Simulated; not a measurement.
## Pt(100) / 1 layer Rh(100) / Pt(100): conductance against the span of the transmission's k-mesh

A convergence study of Pt(100) / 1 layer Rh(100) / Pt(100) over the span of the transmission's k-mesh.

Main program and level: unnamed code; plane-wave DFT, PBE, PAW files; ballistic transport by layer matching (Landauer), zero bias.

This is a report of a sequence of runs, with most program output left out.

### Step 1. Set-up

The cell holds 10 atoms: 9 Pt and 1 Rh. Its edges and angles: a = 2.773 Å, b = 2.773 Å, c = 19.436 Å, α = 90.0°, β = 90.0°, γ = 90.0°. It derives from Pt and Rh. Regions: lead, 9 atoms (9 Pt); films, 1 atom (1 Rh). The structure is stacked along c, and the current runs across the ab planes.

### Step 2. Rung 1

This rung of a ladder sets the span of the transmission's k-mesh to 10 Å, coarser than advised. Energies from -0.27 to 0.27 eV in steps of 0.036 eV cover the slope of the Fermi function at 300 K, so the program can form a conductance.

input.yaml

```yaml
crystal:
  lattice:
    - [2.7731313745, 0.0, 0.0]
    - [0.0, 2.7731313745, 0.0]
    - [0.0, 0.0, 19.4362846195]
  atoms:
    - { symbol: Pt, position: [0.0, 0.0, 0.0504443117] }
    - { symbol: Pt, position: [0.5, 0.5, 0.1513329352] }
    - { symbol: Pt, position: [0.0, 0.0, 0.2522215586] }
    - { symbol: Pt, position: [0.5, 0.5, 0.353110182] }
    - { symbol: Rh, position: [0.0, 0.0, 0.4495556883] }
    - { symbol: Pt, position: [0.5, 0.5, 0.5460011945] }
    - { symbol: Pt, position: [0.0, 0.0, 0.646889818] }
    - { symbol: Pt, position: [0.5, 0.5, 0.7477784414] }
    - { symbol: Pt, position: [0.0, 0.0, 0.8486670648] }
    - { symbol: Pt, position: [0.5, 0.5, 0.9495556883] }
kpoints:
  mp_grid: { grid: [11, 11, 2] }
hamiltonian:
  xc: pbe
scf:
  occupations: { method: fermi_dirac, width: 0.1 }
output:
  transmission: { leads: [[0, 1]], kmesh: [4, 4], e_range: [-0.27, 0.27], de: 0.036 }
```

The run is started by

```
$ dft run input.yaml --threads 4 --pin off --max-ram 8192MiB --backend cpu --events-out ev --progress --plain --runs-dir out
```

Run time: 4.4 s. Hardware: 4 threads of AMD EPYC 9R45, shared host; peak memory 0.93 GiB; 16 s of CPU time.

The run finished; it serves as a test, and its numbers are not taken as the result.

### Step 3. Rung 2

This rung of a ladder sets the span of the transmission's k-mesh to 20 Å, coarser than advised.

Changes to input.yaml since step 2:

```diff
@@ -23,2 +23,2 @@
 output:
-  transmission: { leads: [[0, 1]], kmesh: [4, 4], e_range: [-0.27, 0.27], de: 0.036 }
+  transmission: { leads: [[0, 1]], kmesh: [8, 8], e_range: [-0.27, 0.27], de: 0.036 }
```

It took 6.2 s on 4 threads; peak memory 0.94 GiB.

The run finished; it serves as a test, and its numbers are not taken as the result.

### Step 4. Rung 3

This rung of a ladder sets the span of the transmission's k-mesh to 35 Å.

Changes to input.yaml since step 3:

```diff
@@ -23,2 +23,6 @@
 output:
-  transmission: { leads: [[0, 1]], kmesh: [8, 8], e_range: [-0.27, 0.27], de: 0.036 }
+  transmission:
+    leads: [[0, 1]]
+    kmesh: [14, 14]
+    e_range: [-0.27, 0.27]
+    de: 0.036
```

It took 11 s on 4 threads; peak memory 0.94 GiB.

Numbers from this step:

| Item | Value |
| --- | --- |
| free energy | -119110.1997 eV |
| energy at zero smearing | -119109.9194 eV |
| Fermi energy | 23.33 eV |
| cell area | 7.690 Å² |
| step of the lead's potential | 8.2 meV |
| ballistic conductance of the lead | 2.06e15 S/m² |
| estimated errors of the lead's conductance | 0, 14.2, 1.9 % (band edges, k-mesh, distance from neutral) |
| lead conductance per cell | 2.044 G₀ |
| conductance of the junction | 1.56e15 S/m² |
| junction conductance per cell | 1.551 G₀ |
| estimated errors of the junction's conductance | 0.6, 0.8, 13.8, 9.9, 1.7 % (energy step, band edges, k-mesh, leads' steps, distance from neutral) |
| area resistance that the stack adds (contact term taken off, spin by spin) | 0.1543 fΩ m² |

Per spin. Transmission, zone mean against energy, zero at the Fermi level:

```
energy (eV)  transmission, zone mean
     -0.270                     1.82
     -0.234                     1.89
     -0.198                     1.89
     -0.162                     1.89
     -0.126                     1.93
     -0.090                     1.85
     -0.054                     1.63
     -0.018                     1.58
      0.018                     1.51
      0.054                     1.44
      0.090                     1.28
      0.126                     1.15
      0.162                     1.04
      0.198                     1.03
      0.234                     1.07
      0.270                     1.04
```

The lead's potential steps by 8.2 meV from period to period, small in itself. The program estimates the junction's conductance to 14 % from the k-mesh, 1.7 % from the leads' distance from neutral and 9.9 % from their steps.

### Step 5. Rung 4

This rung of a ladder sets the span of the transmission's k-mesh to 60 Å.

Changes to input.yaml since step 4:

```diff
@@ -25,3 +25,3 @@
     leads: [[0, 1]]
-    kmesh: [14, 14]
+    kmesh: [22, 22]
     e_range: [-0.27, 0.27]
```

Elapsed: 21 s, on 4 threads; peak memory 0.94 GiB; 71 s of CPU time.

Numbers from this step:

| Quantity | Value |
| --- | --- |
| ballistic conductance of the lead | 2.08e15 S/m² |
| estimated errors of the lead's conductance | 0, 7.4, 2.6 % (band edges, k-mesh, distance from neutral) |
| lead conductance per cell | 2.063 G₀ |
| conductance of the junction | 1.55e15 S/m² |
| junction conductance per cell | 1.534 G₀ |
| estimated errors of the junction's conductance | 0, 0.4, 7.8, 6.6, 2.8 % (energy step, band edges, k-mesh, leads' steps, distance from neutral) |
| area resistance that the stack adds (contact term taken off, spin by spin) | 0.1658 fΩ m² |

Per spin. The transmission, zone mean by energy, zero at the Fermi level:

```
energy (eV)  transmission, zone mean
     -0.270                     1.92
     -0.234                     1.91
     -0.198                     1.90
     -0.162                     1.89
     -0.126                     1.84
     -0.090                     1.77
     -0.054                     1.75
     -0.018                     1.62
      0.018                     1.46
      0.054                     1.35
      0.090                     1.31
      0.126                     1.20
      0.162                     1.14
      0.198                     1.06
      0.234                     1.03
      0.270                     1.02
```

The conductance of the junction is 1.5e15 S/m², 1.1 % under the 1.6e15 S/m² of the last finished run, within the error estimates, leads' steps apart, of 14 and 7.8 %.

### Step 6. Rung 5

This rung of a ladder sets the span of the transmission's k-mesh to 100 Å.

Changes to input.yaml since step 5:

```diff
@@ -25,3 +25,3 @@
     leads: [[0, 1]]
-    kmesh: [22, 22]
+    kmesh: [38, 38]
     e_range: [-0.27, 0.27]
```

It took 51 s on 4 threads; peak memory 0.94 GiB; 2.9 min of CPU time.

Numbers from this step:

* ballistic conductance of the lead: 2.12e15 S/m²
* estimated errors of the lead's conductance: 0, 2.4, 1.3 % (band edges, k-mesh, distance from neutral)
* lead conductance per cell: 2.101 G₀
* conductance of the junction: 1.57e15 S/m²
* junction conductance per cell: 1.557 G₀
* estimated errors of the junction's conductance: 0.1, 11.4, 2.4, 23.5, 1.4 % (energy step, band edges, k-mesh, leads' steps, distance from neutral)
* area resistance that the stack adds (contact term taken off, spin by spin): 0.1650 fΩ m²

The conductance of the junction is 1.6e15 S/m², 1.5 % over the 1.5e15 S/m² of the last finished run, within the error estimates, leads' steps apart, of 7.8 and 11 %. The estimate from the leads' steps, 24 %, is larger still.

### Step 7. Rung 6

This rung of a ladder sets the span of the transmission's k-mesh to 150 Å.

Changes to input.yaml since step 6:

```diff
@@ -25,3 +25,3 @@
     leads: [[0, 1]]
-    kmesh: [38, 38]
+    kmesh: [56, 56]
     e_range: [-0.27, 0.27]
```

It took 1.8 min on 4 threads; peak memory 0.93 GiB.

Numbers from this step:

```yaml
estimated_errors_of_the_lead_s_conductance: 0, 1.1, 1.4 % (band edges, k-mesh, distance from neutral)
lead_conductance_per_cell: 2.106 G₀
conductance_of_the_junction: 1.56e15 S/m²
junction_conductance_per_cell: 1.553 G₀
estimated_errors_of_the_junction_s_conductance: 0, 0.2, 1.1, 7.4, 1.5 % (energy step, band edges, k-mesh, leads' steps, distance from neutral)
area_resistance_that_the_stack_adds_contact_term_taken_off_spin_by_spin: 0.1677 fΩ m²
```

The conductance of the junction is 1.6e15 S/m², 0.27 % under the 1.6e15 S/m² of the last finished run, within the error estimates, leads' steps apart, of 11 and 1.5 %.

### Step 8. Cost and result by level

Times are for 4 threads of AMD EPYC 9R45, shared host. Results by setting:

```
no.  rung (Å)  conductance of the junction (S/m²)  area resistance that the stack adds (contact term taken off, spin by spin) (fΩ m²)     time  memory (GiB)
  1        35                             1.56e15                                                                              0.1543     11 s          0.94
  2        60                             1.55e15                                                                              0.1658     21 s          0.94
  3       100                             1.57e15                                                                              0.1650     51 s          0.94
  4       150                             1.56e15                                                                              0.1677  1.8 min          0.93
```

The runs together. The transmission, zone mean by energy, zero at the Fermi level:

```
energy (eV)    35    60   100   150
     -0.270  1.82  1.92  1.88  1.87
     -0.234  1.89  1.91  1.90  1.90
     -0.198  1.89  1.90  1.92  1.91
     -0.162  1.89  1.89  1.90  1.88
     -0.126  1.93  1.84  1.85  1.85
     -0.090  1.85  1.77  1.76  1.78
     -0.054  1.63  1.75  1.69  1.70
     -0.018  1.58  1.62  1.62  1.61
      0.018  1.51  1.46  1.52  1.50
      0.054  1.44  1.35  1.39  1.39
      0.090  1.28  1.31  1.30  1.32
      0.126  1.15  1.20  1.23  1.21
      0.162  1.04  1.14  1.17  1.14
      0.198  1.03  1.06  1.10  1.08
      0.234  1.07  1.03  1.05  1.04
      0.270  1.04  1.02  1.00  1.00
```

### Step 9. Outcome

```json
{
 "conductance, span of the transmission's k-mesh 35": "1.562×10¹⁵ S/m²",
 "conductance, span of the transmission's k-mesh 60": "1.546×10¹⁵ S/m²",
 "conductance, span of the transmission's k-mesh 100": "1.569×10¹⁵ S/m²",
 "conductance, span of the transmission's k-mesh 150": "1.565×10¹⁵ S/m²"
}
```

**Reading.** Over the ladder the conductance spans 42 %. Distance from the last rung (150, 1.8 min): 10: 40 % in 4.4 s; 20: 9.9 % in 6.2 s; 35: 0.14 % in 11 s; 60: 1.2 % in 21 s; 100: 0.27 % in 51 s. From 35 on, every rung lies within 2 % of the last, at 10 % of its time. The area resistance, a difference of two terms and so more sensitive, spans 0.154 to 0.168 fΩ m² over the rungs at advised settings. The last rung is a reference, not a proven limit, and errors from the settings that all rungs share don't show in this ladder. Spin-orbit coupling is left out, which matters for Pt. Among the rungs at advised settings, the program's error estimates for the conductances, leads' steps apart, run from 1.5 to 14 %. Among the rungs at advised settings, the program's estimate of the error from the leads' steps alone runs to 24 %, although the steps are small; only longer leads would test it. Rh(100) is stretched by 3.1 % in plane to fit Pt(100).

[Logs are printed without paths, hosts, clocks, repeated set-up lines and the standing remarks that a program may print on its own settings, such as how far it seeks lower states.]

[Hosts, paths, dates, database ids (printed as entryN), source tags and the programs' standing remarks are cut or masked in the printed files.]
